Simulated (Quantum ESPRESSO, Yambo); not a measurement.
# WO2 (2H monolayer): G0W0 with and without spin-orbit coupling, part 2 of 2

Wanted: the effect of spin-orbit coupling on the quasiparticle gap of WO2 (2H monolayer).

Quantum ESPRESSO 7.5 and Yambo 5.3.0; PBE and many-body steps on it, plane waves. Known limits of the many-body steps: not at the basis limit; no spin-orbit coupling in some runs.

So far. Step 4 (Scalar-relativistic): The gap on the mesh goes from 1.37 eV to 2.68 eV, a correction of +1.31 eV. Step 5 (Empty states on the mesh, 9×9×1 mesh, 190 bands): On this mesh the gap is 1.350 eV.

## 6. Conversion and set-up

This step: Yambo 5.3.0; conversion and set-up on PBE with spin-orbit coupling, plane waves, norm-conserving pseudopotentials.

Launch:

```
$ (cd o/x.save; p2y > p2y.log; mv SAVE ../..); yambo > setup.log
```

Log:

```text
 Yambo, version 5.3.0

 [02] CORE Variables Setup
 =========================

  [02.01] Unit cells
  ==================

  Cell kind             :  HCP
  Atoms in the cell     :  W  O
  number of W  atoms    :  1
  number of O  atoms    :  2

  List of atomic masses
  Mass of W     :  183.8400
  Mass of O     :  15.99900

  List of atomic coordinates    : [cc]
  W1       : -0.26776E-09   3.0918       14.173      order 1
  O1       :   2.67762   1.54592  16.50579  order 2
  O2       :   2.67762   1.54592  11.84010  order 3

[...]
K/Q-points units:
 rlu = crystal or reduced units; cc = cartesian coordinates; iku = interal k-units

 Q [ 1]         [rlu]:  0.000000  0.000000  0.000000
 Q [ 2]         [rlu]: -0.28403E-17  0.11111       0.0000
 Q [ 3]         [rlu]: -0.56806E-17  0.22222       0.0000
[...]
Q [ 8]         [rlu]:  0.111111  0.333333  0.000000
 Q [ 9]         [rlu]:  0.111111  0.444444  0.000000
 Q [10]         [rlu]:  0.222222  0.222222  0.000000
 Q [11]         [rlu]:  0.222222  0.333333  0.000000
 Q [12]         [rlu]:  0.333333  0.333333  0.000000

  [03.01] X indexes
  =================

   [03.01.01] Sigma indexes
   ========================

 [06] Game Over & Game summary
```

## 7. With spin-orbit coupling

This step: G0W0 on PBE with spin-orbit coupling, plane waves, norm-conserving pseudopotentials.

gw3.in reads:

```
HF_and_locXC
gw0
dyson
ppa
em1d
rim_cut
rim_w
RandQpts= 3000000
RandGvec= 100 RL
CUTGeo= "slab z"
RandGvecW= 9 RL
EXXRLvcs= 72 Ry
VXCRLvcs= 288 Ry
Chimod= "HARTREE"
% BndsRnXp
 1 | 190 |
%
NGsBlkXp= 10.5 Ry
% LongDrXp
 1 | 1 | 0 |
%
% GbndRnge
 1 | 190 |
%
DysSolver= "n"
ExtendOut
PPAPntXp= 27.21138 eV
% QPkrange
 1 | 1 | 23 | 30 |
 12 | 12 | 23 | 30 |
%
```

Launch:

```
$ OMP_NUM_THREADS=1 mpirun -n 4 yambo -F gw3.in -J gw3 -C gw3 > gw3.log
```

Log:

```text
 Yambo, version 5.3.0

 [02] CORE Variables Setup
 =========================

  [... cell, symmetries and grids as in the set-up ...]

  [02.05] Energies & Occupations
  ==============================

  [X] === General ===
  [X] Electronic Temperature                        :  0.000000  0.000000 [eV K]
  [X] Bosonic    Temperature                        :  0.000000  0.000000 [eV K]
  [X] Finite Temperature mode                       : no
  [X] El. density                                   :  0.24923E+24 [cm-3]
  [X] Fermi Level                                   :  0.042191 [eV]

  [X] === Gaps and Widths ===
  [X] Conduction Band Min                           :  1.350412 [eV]
  [X] Valence Band Max                              :  0.000000 [eV]
  [X] Filled Bands                                  :  26
  [X] Empty Bands                                   :   27  190
  [X] Direct Gap                                    :  1.690366 [eV]
  [X] Direct Gap localized at k                     :  1
  [X] Indirect Gap                                  :  1.350412 [eV]
  [X] Indirect Gap between kpts                     :   1  12
  [X] Last valence band width                       :  2.082120 [eV]
  [X] 1st conduction band width                     :  1.575884 [eV]

 [03] Transferred momenta grid and indexing
 ==========================================

 IBZ Q-points                                      :  12
 BZ  Q-points                                      :   81

 K/Q-points units:
 rlu = crystal or reduced units; cc = cartesian coordinates; iku = interal k-units

 Q [ 1]         [rlu]:  0.000000  0.000000  0.000000
 Q [ 2]         [rlu]: -0.28403E-17  0.11111       0.0000
 Q [ 3]         [rlu]: -0.56806E-17  0.22222       0.0000
[...]
< -Wc [Q = 1] > 0.264717E-1 0.289365E-4 * < -Wc [Q = 2] > 0.004826 0.004677
   < -Wc [Q = 3] > 0.932210E-3 0.914877E-3 * < -Wc [Q = 4] > 0.323743E-3 0.320341E-3
   < -Wc [Q = 5] > 0.148260E-3 0.147280E-3 * < -Wc [Q = 6] > 0.001340 0.001310
   < -Wc [Q = 7] > 0.452145E-3 0.446672E-3 * < -Wc [Q = 8] > 0.197511E-3 0.196100E-3
   < -Wc [Q = 9] > 0.101555E-3 0.101075E-3 * < -Wc [Q = 10] > 0.220651E-3 0.219055E-3
   < -Wc [Q = 11] > 0.117292E-3 0.116740E-3 * < -Wc [Q = 12] > 0.710432E-4 0.708055E-4

  Comparison between head Wc = W - v averages: < Wc > [au] RIM-W/RIM

   < -Wc [G = 1,G`=0] > 0.264717E-1 0.289365E-4 * < -Wc [G = 2,G`=0] >-0.001677 0.000000
   < -Wc [G = 3,G`=0] >-0.001677 0.000000 * < -Wc [G = 4,G`=0] > 0.763365E-4  0.00000
   < -Wc [G = 5,G`=0] > 0.763365E-4  0.00000 * < -Wc [G = 6,G`=0] > 0.265790E-4  0.00000
   < -Wc [G = 7,G`=0] > 0.265790E-4  0.00000 * < -Wc [G = 8,G`=0] >-0.154049E-4  0.00000
   < -Wc [G = 9,G`=0] >-0.154049E-4  0.00000

 [10] G0W0 (W PPA)
 =================

 [  GW  ] Bands range     :    1  190
 [GW/PPA] G damping       :  0.100000 [eV]

 QP @ state[ 1 ] K range:  1  1
 QP @ state[ 1 ] b range:  23  30
 QP @ state[ 2 ] K range:  12  12
 QP @ state[ 2 ] b range:  23  30

  Sc/G bands                                       :    1  190
  Sc/G damping                                     :  0.100000 ev
  Sc bands terminator                              : no
  Sx RL components                                 :   7295

  QP @ state[ 1 ] K range                          :  1  1
  QP @ state[ 1 ] b range                          :  23  30
  QP @ state[ 2 ] K range                          :  12  12
  QP @ state[ 2 ] b range                          :  23  30
  GF energies kind                                 : Perdew, Burke & Ernzerhof(X)+Perdew, Burke & Ernzerhof(C)
  GF WF`s kind                                     : Perdew, Burke & Ernzerhof(X)+Perdew, Burke & Ernzerhof(C)
  Xs energies kind                                 : Perdew, Burke & Ernzerhof(X)+Perdew, Burke & Ernzerhof(C)
  Xs WF`s kind                                     : Perdew, Burke & Ernzerhof(X)+Perdew, Burke & Ernzerhof(C)

 [14] Game Over & Game summary
```

This step gave:

| Property | Result |
| --- | --- |
| G0W0 gap on the points computed | 2.657 eV |
| starting gap on the mesh | 1.350 eV |
| k of the valence top | 0, 0, 0 |
| k of the conduction bottom | 0.3333, 0.3333, 0 |
| least direct G0W0 gap on the computed points | 3.134 eV |
| Z at the valence top | 0.7778 |
| Z at the conduction bottom | 0.7853 |

Against G0W0 in Yambo (9×9×1 mesh, 95 bands, screening to 142.9 eV, Godby-Needs plasmon pole), the gap moves by −0.023 eV.

## 8. Side by side

| run | mesh | bands | screening cutoff (eV) | DFT gap (eV) | gap on the mesh (eV) | direct (eV) |
| --- | --- | --- | --- | --- | --- | --- |
| scalar-relativistic | 9×9×1 | 95 | 142.9 | 1.366 | 2.680 | 3.355 |
| with spin-orbit coupling | 9×9×1 | 190 | 142.9 | 1.350 | 2.657 | 3.134 |

## 9. Results

```yaml
scalar_relativistic: 2.680 eV
with_spin_orbit_coupling: 2.657 eV
known_limits: not at the basis limit; no spin-orbit coupling in some runs
```

**Reading.** With spin-orbit coupling: −0.023 eV against scalar-relativistic, −0.015 eV of it in the start. Bands and cutoff are finite, so the gap is not at the basis limit. The miss can reach some tenths of an eV and take either sign; the mesh is an error of its own. In the G0W0 runs levels were corrected at 2 k points alone, so a gap called «on the mesh» is the least over those, and an edge elsewhere would be missed.

[Paths, hosts, dates, memory and timing lines, banners, echoed tables and standing remarks are left out of the program output.]

[Logs are printed without paths, hosts, clocks, repeated set-up lines and the standing remarks that a program may print on its own settings, such as how far it seeks lower states.]

[Runs of the session that timed out or met a known fault of the program may be left out.]

[Hosts, paths, dates, database ids (printed as entryN), source tags and the programs' standing remarks are cut or masked in the printed files.]
